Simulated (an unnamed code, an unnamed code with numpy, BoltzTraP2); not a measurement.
**CuAgI2 (invented, CuAu-ordered zincblende type): deformation potentials from strained cells**

What does a small strain do to the gap and valleys of CuAgI2 (invented, CuAu-ordered zincblende type)? The cell was relaxed beforehand at this level; its volume lies 5.8 % under that of the starting entry.

Calculated with the unnamed code; DFT PBE, scalar-relativistic, plane waves, PAW.

## Step 1: The structure

The structure is tetragonal, space group P-4m2 (No. 115). The conventional cell has a = 4.440 Å, b = 4.440 Å, c = 6.493 Å, α = 90.00°, β = 90.00°, γ = 90.00°. Cu has 4 I at 2.65 Å nearest. Ag has 4 I at 2.86 Å nearest. I has 2 Cu at 2.65 Å and 2 Ag at 2.86 Å nearest. Farther neighbours and most contacts between anions are not listed.

## Step 2: Tighter thresholds

The runs that follow take small differences, which need a base closer to rest than an ordinary relaxation gives.

The input, input.yaml:

```yaml
crystal:
  lattice:
    - [4.4395701397, 0.0, 0.0]
    - [0.0, 4.4395701397, 0.0]
    - [0.0, 0.0, 6.4926370573]
  atoms:
    - { symbol: Cu, position: [0.0, 0.0, 0.0] }
    - { symbol: Ag, position: [0.5, 0.5, 0.5] }
    - { symbol: I, position: [0.0, 0.5, 0.2230274596] }
    - { symbol: I, position: [0.5, 0.0, 0.7769725404] }
kpoints:
  mp_grid: { grid: [6, 6, 4] }
hamiltonian:
  xc: pbe
scf:
  occupations: { method: fixed }
output:
  forces: true
  stress: true
  eigenvalues: true
relax:
  adjacent_minimum: "off"
  f_tol: 0.001
  max_steps: 60
  cell: { stress_tol: 0.01 }
```

The run is started by

```sh
dft run input.yaml --threads 2 --pin off --max-ram 5120MiB --backend cpu --events-out ev --progress --plain --runs-dir out
```

Numbers of over 12 decimals in the logs are rounded to 6 here.

Log:

```text
Engine: dft, aarch64-unknown-linux-gnu
Pseudopotentials: kind: paw
Pseudopotential: Cu, paw, valence charge 19, recommended cutoff 420 eV (normal), Cu.paw
Pseudopotential: Ag, paw, valence charge 19, recommended cutoff 420 eV (normal), Ag.paw
Pseudopotential: I, paw, valence charge 17, recommended cutoff 420 eV (normal), I.paw
Functional definition: PBE
  parameter kappa = 0.804
[...]
F+E_penalty+E_count = -29242.33478743 eV   max|allowed force component| = 8.314e-4 eV/Å   (the final SCF, on the basis selected at the relaxed cell)
  cell:  # Å, volume = 127.9685 Å³
    - [4.4395701397, 0.0, 0.0]
    - [0.0, 4.4395701397, 0.0]
    - [0.0, 0.0, 6.4926370573]
  atoms:
    - { symbol: Cu, position: [0.0, 0.0, 0.0] }
    - { symbol: Ag, position: [0.5, 0.5, 0.5] }
    - { symbol: I, position: [0.0, 0.5, 0.223027] }
    - { symbol: I, position: [0.5, 0.0, 0.7769725404] }
[key lines of the parts left out:]
SCF converged after 9 iterations
Free energy (F): -29242.334787 eV
Fermi energy:    7.128734 eV
P = ⅓ Tr σ = 0.0047 GPa (0.047 kbar)
```

Wall time 18 s (2 threads of Arm Neoverse V2, shared host); peak memory 0.46 GiB.

Little changed from the start: no atom moved by 0.005 Å and no cell edge by 0.1 %.

This step gave:

- free energy: -29242.3348 eV
- pressure: 0.004712 GPa
- energy per atom: -7310.5837 eV
- volume per atom: 31.99 Å³
- VBM k: 0, 0, 0
- CBM k: 0, 0, 0
- gap on the ground-state mesh: 1.009 eV
- direct gap on the ground-state mesh: 1.009 eV

## Step 3: Curvature at the band edges

The curvature is taken from levels at small steps around each extremum, in 13 directions and at two step lengths.

input.yaml, the sections that differ from step 2:

```yaml
scf:
  occupations: { method: gaussian, width: 0.01 }
  n_extra_bands: 10
output:
  eigenvalues: true
  eigenstates:
    kpoints:
      - [0.0, 0.0, 0.0]
      - [0.005652636, 0.0, 0.0]
      - [0.0, 0.005652636, 0.0]
      - [0.0, 0.0, 0.008266682]
      - [0.003997017, 0.003997017, 0.0]
      - [0.003997017, -0.003997017, 0.0]
      - [0.003997017, 0.0, 0.005845427]
      - [0.003997017, 0.0, -0.005845427]
      [... 151 more points cut here ...]
checkpoint:
  read: start.run
  write: ck
  compress: false
  write_wavefunctions: false
  write_every: 100000
# crystal, kpoints, hamiltonian: as in step 2
# relax: removed
```

Log:

```text
Warning: checkpoint.read: basis.xc_grid differs: saved 2, current 1 (points along each axis for each point of the dense box; where the key is left out runs that use forces, runs that use the stress, dielectric runs by a finite field, finite-displacement phonons, runs of phonons.displacement_patterns under a GGA or a meta-GGA, phonons by method: dfpt, dielectric runs by the response, runs on support functions, runs on [...]
[...]
--- Band table (eV; the first three rows and the last of 30) ---
  k-point 0: bands = [... 32 lower, 5.7558, 7.0942, 7.1287, 7.1287, 8.1382, 10.3722, 10.4478, 12.4102, ... 6 higher]
  k-point 1: bands = [... 32 lower, 5.8120, 6.6162, 6.9209, 6.9209, 9.0251, 10.4545, 10.5263, 11.8566, ... 6 higher]
  k-point 2: bands = [... 32 lower, 5.9041, 6.3138, 6.6812, 6.6812, 10.1097, 10.2808, 10.9048, 10.9991, ... 6 higher]
  k-point 29: bands = [... 32 lower, 5.7642, 5.7642, 6.0355, 6.0905, 11.2059, 11.7099, 11.9282, 11.9282, ... 6 higher]
[key lines of the parts left out:]
SCF converged after 3 iterations
Free energy (F): -29242.334807 eV
Fermi energy:    7.633526 eV
```

Wall time 38 s (2 threads); peak memory 0.68 GiB; 76 s of CPU time.

Numbers from this step:

| Property | Result |
| --- | --- |
| gap | 1.010 eV |
| gap on the ground-state mesh | 1.010 eV |
| direct gap on the ground-state mesh | 1.010 eV |
| least direct gap at the extrema | 1.010 eV |

Principal masses from central differences at 0.008 and 0.03 1/Å; none where several bands meet, where no mass tensor could be fitted or where the gap at the point is too small for a parabola. Band extrema:

```csv
band,point,k1,k2,k3,valleys in the zone,degeneracy,E - E_VBM (eV),direct gap there (eV),m1 (m_e),m2 (m_e),m3 (m_e),DOS mass of one valley (m_e),conductivity mass (m_e),non-parabolicity (1/eV)
conduction,Γ,0,0,0,1,1,1.01,1.01,0.155,0.155,0.157,0.155,0.155,-
valence,Γ,0,0,0,1,2,0,1.01,-,-,-,-,-,-
valence,R,0,-0.5,-0.5,2,1,-0.4165,2.658,0.643,1.35,2.48,1.29,1.11,-
```

The refined gap is 1.010 eV, within a few meV of the value on the ground-state mesh. Spin–orbit coupling is left out, and with these heavy atoms it can move the edges and change the masses.

## Step 4: Strained cell: uniform, +0.5 %

Uniform scaling of the cell gives the volume potentials and the stiffness against it.

The cell differs from the one that the last finished run ended in (a 4.440 → 4.462 Å, b 4.440 → 4.462 Å, c 6.493 → 6.525 Å).

The input, input.yaml:

```yaml
crystal:
  lattice:
    - [4.4617679904, 0.0, 0.0]
    - [0.0, 4.4617679904, 0.0]
    - [0.0, 0.0, 6.5251002426]
  atoms:
    - { symbol: Cu, position: [0.0, 0.0, 0.0] }
    - { symbol: Ag, position: [0.5, 0.5, 0.5] }
    - { symbol: I, position: [0.0, 0.5, 0.2230274596] }
    - { symbol: I, position: [0.5, 0.0, 0.7769725404] }
kpoints:
  mp_grid: { grid: [6, 6, 4] }
hamiltonian:
  xc: pbe
scf:
  occupations: { method: gaussian, width: 0.01 }
  n_extra_bands: 8
output:
  forces: true
  stress: true
  eigenvalues: true
  eigenstates: { kpoints: [[0.0, 0.0, 0.0], [0.0, 0.0, 0.0]] }
  write_potential: true
  volumetric_format: npy
relax:
  adjacent_minimum: "off"
  f_tol: 0.002
  max_steps: 30
```

Log:

```text
[...]
k-point 29: bands = [... 32 lower, 5.6140, 5.6140, 5.8777, 5.9289, 10.9460, 11.4652, 11.7286, 11.7286, ... 4 higher]
--- Relaxed structure (2 steps of the walk, 2 accepted, 0 SCFs on fresh bases) ---
  F+E_penalty+E_count = -29242.33203688 eV   max|allowed force component| = 1.820e-3 eV/Å
  atoms:
    - { symbol: Cu, position: [0, 0.0, 0.0] }
    - { symbol: Ag, position: [0.5, 0.5, 0.5] }
    - { symbol: I, position: [0, 0.5, 0.222871] }
    - { symbol: I, position: [0.5, 0.0, 0.777129] }
[key lines of the parts left out:]
SCF converged after 6 iterations
Free energy (F): -29242.332037 eV
Fermi energy:    7.418675 eV
P = ⅓ Tr σ = -0.4519 GPa (-4.519 kbar)
```

The job ended after 15 s (2 threads; peak memory 0.46 GiB; 30 s of CPU time).

No atom moved by 0.005 Å in the relaxation.

From the run's Fermi level; bands 1 to 36 are filled. Levels at the listed points:

```csv
k1,k2,k3,band 34 (eV),band 35 (eV),band 36 (eV),band 37 (eV),band 38 (eV),band 39 (eV)
0,0,0,-0.526,-0.4936,-0.4936,0.4935,2.775,2.82
0,0,0,-0.526,-0.4936,-0.4936,0.4935,2.775,2.82
```

The pressure is -0.45 GPa.

## Step 5: Strained cell: uniform, -0.5 %

The same strain reversed: the difference of the two runs gives the linear term.

The cell differs from the one that the last finished run ended in (a 4.462 → 4.417 Å, b 4.462 → 4.417 Å, c 6.525 → 6.460 Å).

Changes to input.yaml since step 4:

```diff
@@ -2,5 +2,5 @@
   lattice:
-    - [4.4617679904, 0.0, 0.0]
-    - [0.0, 4.4617679904, 0.0]
-    - [0.0, 0.0, 6.5251002426]
+    - [4.417372289, 0.0, 0.0]
+    - [0.0, 4.417372289, 0.0]
+    - [0.0, 0.0, 6.460173872]
   atoms:
```

Log:

```text
[...]
Crystal: 4 atoms, lattice volume = 126.059 Å³
Basis set: ecut = 420 eV, 2469 PW (Γ), exchange–correlation on 60×60×90 points (8 copies of the dense FFT grid, shifted against one another)
Bands: 44, of which v1, the nominal top of the filled ones, is band 36 counted from 1 (35 counted from 0)
Symmetry: 8 space group operations
[...]
k-point 29: bands = [... 32 lower, 5.9170, 5.9170, 6.1961, 6.2550, 11.4706, 11.9593, 12.1322, 12.1322, ... 4 higher]
--- Relaxed structure (3 steps of the walk, 3 accepted, 0 SCFs on fresh bases) ---
  F+E_penalty+E_count = -29242.33179811 eV   max|allowed force component| = 6.740e-6 eV/Å
  atoms:
    - { symbol: Cu, position: [0, 0.0, 0.0] }
    - { symbol: Ag, position: [0.5, 0.5, 0.5] }
    - { symbol: I, position: [0, 0.5, 0.223171] }
    - { symbol: I, position: [0.5, 0.0, 0.776829] }
[key lines of the parts left out:]
SCF converged after 5 iterations
Free energy (F): -29242.331798 eV
Fermi energy:    7.853396 eV
P = ⅓ Tr σ = 0.5018 GPa (5.018 kbar)
```

Wall time 21 s (2 threads); peak memory 0.46 GiB; 41 s of CPU time.

No atom moved by 0.005 Å in the relaxation.

From the run's Fermi level; bands 1 to 36 are filled. Levels at the listed points:

```csv
k1,k2,k3,band 34 (eV),band 35 (eV),band 36 (eV),band 37 (eV),band 38 (eV),band 39 (eV)
0,0,0,-0.5532,-0.5162,-0.5162,0.5161,2.702,2.806
0,0,0,-0.5532,-0.5162,-0.5162,0.5161,2.702,2.806
```

The pressure is 0.50 GPa.

## Step 6: Strained cell: along x, +0.5 %

A stretch along x gives the potentials and stresses for that axis.

The cell differs from the one that the last finished run ended in (a 4.417 → 4.462 Å, b 4.417 → 4.440 Å, c 6.460 → 6.493 Å).

Changes to input.yaml since step 5:

```diff
@@ -2,5 +2,5 @@
   lattice:
-    - [4.417372289, 0.0, 0.0]
-    - [0.0, 4.417372289, 0.0]
-    - [0.0, 0.0, 6.460173872]
+    - [4.4617679904, 0.0, 0.0]
+    - [0.0, 4.4395701397, 0.0]
+    - [0.0, 0.0, 6.4926370573]
   atoms:
```

Log:

```text
[...]
Crystal: 4 atoms, lattice volume = 128.608 Å³
Basis set: ecut = 420 eV, 2541 PW (Γ), exchange–correlation on 60×60×90 points (8 copies of the dense FFT grid, shifted against one another)
Bands: 44, of which v1, the nominal top of the filled ones, is band 36 counted from 1 (35 counted from 0)
Symmetry: 4 space group operations
[...]
--- Relaxed structure (4 steps of the walk, 4 accepted, 0 SCFs on fresh bases) ---
  F+E_penalty+E_count = -29242.33433829 eV   max|allowed force component| = 1.196e-3 eV/Å
  atoms:
    - { symbol: Cu, position: [0.0, 0.0, -0.000399055] }
    - { symbol: Ag, position: [0.500000, 0.500000, 0.499342] }
    - { symbol: I, position: [0.0, 0.500000, 0.223499] }
    - { symbol: I, position: [0.500000, 0.0, 0.777558] }
[key lines of the parts left out:]
SCF converged after 5 iterations
Free energy (F): -29242.334338 eV
Fermi energy:    7.562588 eV
P = ⅓ Tr σ = -0.1494 GPa (-1.494 kbar)
```

Wall time 46 s (2 threads); peak memory 0.51 GiB.

Hardly anything moved in the relaxation; the energy changed by under 0.2 meV an atom.

From the run's Fermi level; bands 1 to 36 are filled. Levels at the listed points:

```csv
k1,k2,k3,band 34 (eV),band 35 (eV),band 36 (eV),band 37 (eV),band 38 (eV),band 39 (eV)
0,0,0,-0.5337,-0.5067,-0.5004,0.5004,2.733,2.817
0,0,0,-0.5337,-0.5067,-0.5004,0.5004,2.733,2.817
```

## Step 7: Strained cell: along x, -0.5 %

The opposite sign, so that central differences cancel the even orders.

The cell differs from the one that the last finished run ended in (a 4.462 → 4.417 Å).

Changes to input.yaml since step 6:

```diff
@@ -2,3 +2,3 @@
   lattice:
-    - [4.4617679904, 0.0, 0.0]
+    - [4.417372289, 0.0, 0.0]
     - [0.0, 4.4395701397, 0.0]
```

Log:

```text
[...]
Crystal: 4 atoms, lattice volume = 127.329 Å³
Basis set: ecut = 420 eV, 2513 PW (Γ), exchange–correlation on 60×60×90 points (8 copies of the dense FFT grid, shifted against one another)
Bands: 44, of which v1, the nominal top of the filled ones, is band 36 counted from 1 (35 counted from 0)
[... 1 set-up line as in the run before ...]
[...]
--- Relaxed structure (4 steps of the walk, 4 accepted, 0 SCFs on fresh bases) ---
  F+E_penalty+E_count = -29242.33427578 eV   max|allowed force component| = 6.873e-5 eV/Å
  atoms:
    - { symbol: Cu, position: [1.0480712034703254e-19, 0.0, 0.000428186] }
    - { symbol: Ag, position: [0.5, 0.5, 0.500658] }
    - { symbol: I, position: [-1.149865825776539e-19, 0.5, 0.222558] }
    - { symbol: I, position: [0.5, 0.0, 0.776356] }
[key lines of the parts left out:]
SCF converged after 5 iterations
Free energy (F): -29242.334276 eV
Fermi energy:    7.708132 eV
P = ⅓ Tr σ = 0.1632 GPa (1.632 kbar)
```

It took 43 s on 2 threads; peak memory 0.51 GiB.

No atom moved by 0.005 Å in the relaxation.

From the run's Fermi level; bands 1 to 36 are filled. Levels at the listed points:

```csv
k1,k2,k3,band 34 (eV),band 35 (eV),band 36 (eV),band 37 (eV),band 38 (eV),band 39 (eV)
0,0,0,-0.5483,-0.5122,-0.5059,0.5059,2.72,2.83
0,0,0,-0.5483,-0.5122,-0.5059,0.5059,2.72,2.83
```

## Step 8: Strained cell: along z, +0.5 %

A stretch along z gives the potentials and stresses for that axis.

The cell differs from the one that the last finished run ended in (a 4.417 → 4.440 Å, c 6.493 → 6.525 Å).

Changes to input.yaml since step 7:

```diff
@@ -2,5 +2,5 @@
   lattice:
-    - [4.417372289, 0.0, 0.0]
+    - [4.4395701397, 0.0, 0.0]
     - [0.0, 4.4395701397, 0.0]
-    - [0.0, 0.0, 6.4926370573]
+    - [0.0, 0.0, 6.5251002426]
   atoms:
```

Log:

```text
[...]
Crystal: 4 atoms, lattice volume = 128.608 Å³
Basis set: ecut = 420 eV, 2541 PW (Γ), exchange–correlation on 60×60×90 points (8 copies of the dense FFT grid, shifted against one another)
Bands: 44, of which v1, the nominal top of the filled ones, is band 36 counted from 1 (35 counted from 0)
[... 1 set-up line as in the run before ...]
[...]
k-point 29: bands = [... 32 lower, 5.7158, 5.7158, 5.9791, 6.0345, 11.1037, 11.6087, 11.8481, 11.8481, ... 4 higher]
--- Relaxed structure (2 steps of the walk, 2 accepted, 0 SCFs on fresh bases) ---
  F+E_penalty+E_count = -29242.33437910 eV   max|allowed force component| = 1.486e-4 eV/Å
  atoms:
    - { symbol: Cu, position: [0.0, 0.0, 0.0] }
    - { symbol: Ag, position: [0.5, 0.5, 0.500000] }
    - { symbol: I, position: [0.0, 0.5, 0.223027] }
    - { symbol: I, position: [0.5, 0.0, 0.776973] }
[key lines of the parts left out:]
SCF converged after 4 iterations
Free energy (F): -29242.334379 eV
Fermi energy:    7.562100 eV
P = ⅓ Tr σ = -0.1569 GPa (-1.569 kbar)
```

The job ended after 15 s (2 threads; peak memory 0.46 GiB; 28 s of CPU time).

From the run's Fermi level; bands 1 to 36 are filled. Levels at the listed points:

```csv
k1,k2,k3,band 34 (eV),band 35 (eV),band 36 (eV),band 37 (eV),band 38 (eV),band 39 (eV)
0,0,0,-0.5404,-0.499,-0.499,0.499,2.759,2.838
0,0,0,-0.5404,-0.499,-0.499,0.499,2.759,2.838
```

## Step 9: Strained cell: along z, -0.5 %

The opposite sign, so that central differences cancel the even orders.

The cell differs from the one that the last finished run ended in (c 6.525 → 6.460 Å).

Changes to input.yaml since step 8:

```diff
@@ -4,3 +4,3 @@
     - [0.0, 4.4395701397, 0.0]
-    - [0.0, 0.0, 6.5251002426]
+    - [0.0, 0.0, 6.460173872]
   atoms:
```

Log:

```text
[...]
Crystal: 4 atoms, lattice volume = 127.329 Å³
Basis set: ecut = 420 eV, 2485 PW (Γ), exchange–correlation on 60×60×90 points (8 copies of the dense FFT grid, shifted against one another)
Bands: 44, of which v1, the nominal top of the filled ones, is band 36 counted from 1 (35 counted from 0)
[... 1 set-up line as in the run before ...]
[...]
k-point 29: bands = [... 32 lower, 5.8134, 5.8134, 6.0925, 6.1471, 11.3091, 11.8122, 12.0095, 12.0095, ... 4 higher]
--- Relaxed structure (2 steps of the walk, 2 accepted, 0 SCFs on fresh bases) ---
  F+E_penalty+E_count = -29242.33434242 eV   max|allowed force component| = 1.668e-3 eV/Å
  atoms:
    - { symbol: Cu, position: [0.0, 0.0, 0.0] }
    - { symbol: Ag, position: [0.5, 0.5, 0.5] }
    - { symbol: I, position: [0.0, 0.5, 0.2230274596] }
    - { symbol: I, position: [0.5, 0.0, 0.776973] }
[key lines of the parts left out:]
SCF converged after 4 iterations
Free energy (F): -29242.334342 eV
Fermi energy:    7.705679 eV
P = ⅓ Tr σ = 0.1712 GPa (1.712 kbar)
```

Elapsed: 14 s, on 2 threads; peak memory 0.46 GiB; 28 s of CPU time.

From the run's Fermi level; bands 1 to 36 are filled. Levels at the listed points:

```csv
k1,k2,k3,band 34 (eV),band 35 (eV),band 36 (eV),band 37 (eV),band 38 (eV),band 39 (eV)
0,0,0,-0.5384,-0.5106,-0.5106,0.5105,2.718,2.791
0,0,0,-0.5384,-0.5106,-0.5106,0.5105,2.718,2.791
```

## Step 10: Deformation potentials

Levels of different cells share no zero. Differences between bands need none; single edges are taken against the potential at the nuclei and a deep semicore band.

This step: DFT PBE, scalar-relativistic, plane waves, PAW (unnamed code with numpy post-processing).

This step gave:

```yaml
modulus_for_uniform_scaling_voigt: 31.8 GPa
conduction_volume_potential: -5.141 eV, from the deepest semicore band
valence_volume_potential: -3.635 eV, from the deepest semicore band
longitudinal_constants: 46.9, 46.9, 41.5 GPa, along x, y and z of the run's Cartesian frame, ions relaxed
bulk_modulus: 31.7 GPa
volume_deformation_potential_of_the_gap: -1.506 eV, dE_gap/dlnV
```

Central differences at +-0.005; hydro per unit volume strain; mean over a degenerate set; potential at the nuclei: smooth potential under a Gaussian of 0.2 Å, mean over atoms; neither reference gives absolute potentials; axial rows are left out, since a level close to the edge can cross it under strain. Deformation, by row:

```csv
strain,band,point,kx (Å⁻¹),ky (Å⁻¹),kz (Å⁻¹),"dE/d(strain), from the electrostatic potential at the nuclei (eV)",the same from the deepest semicore band (eV),lowest branch less the mean (eV),highest branch less the mean (eV)
hydro,conduction,Γ,0,0,0,-4.687,-5.141,-,-
hydro,valence,Γ,0,0,0,-3.181,-3.635,0,0
```

One per cent more volume, by uniform scaling, moves the gap of 1.01 eV by -15 meV.

## Step 11: Outcome

```json
{"modulus for uniform scaling (Voigt)": "31.8 GPa", "conduction volume potential": "-5.141 eV, from the deepest semicore band", "valence volume potential": "-3.635 eV, from the deepest semicore band", "longitudinal constants": "46.9, 46.9, 41.5 GPa, along x, y and z of the run's Cartesian frame, ions relaxed", "bulk modulus": "31.7 GPa", "volume deformation potential of the gap": "-1.506 eV, dE_gap/dlnV"}
```

What this shows: The gap changes by -1.51 eV per unit of uniform volume strain; no pressure coefficient is given, since the simple scheme used here fails for monoclinic and triclinic cells, for very soft cells and where levels near the edge can cross. Uniform shrinking of the cell opens the gap. Differences between bands need no reference. Shifts of a single edge depend on the reference, and neither one used here is absolute. Spin–orbit coupling is left out, which can shift and split bands of the heavier elements. The structure was built on a prototype and is not known to exist; its stability against other structures was not tested.

[Launcher and loader lines and one remark on files are left out of these logs.]

[Logs are printed without paths, hosts, clocks, repeated set-up lines and the standing remarks that a program may print on its own settings, such as how far it seeks lower states.]

[Hosts, paths, dates, database ids (printed as entryN), source tags and the programs' standing remarks are cut or masked in the printed files.]
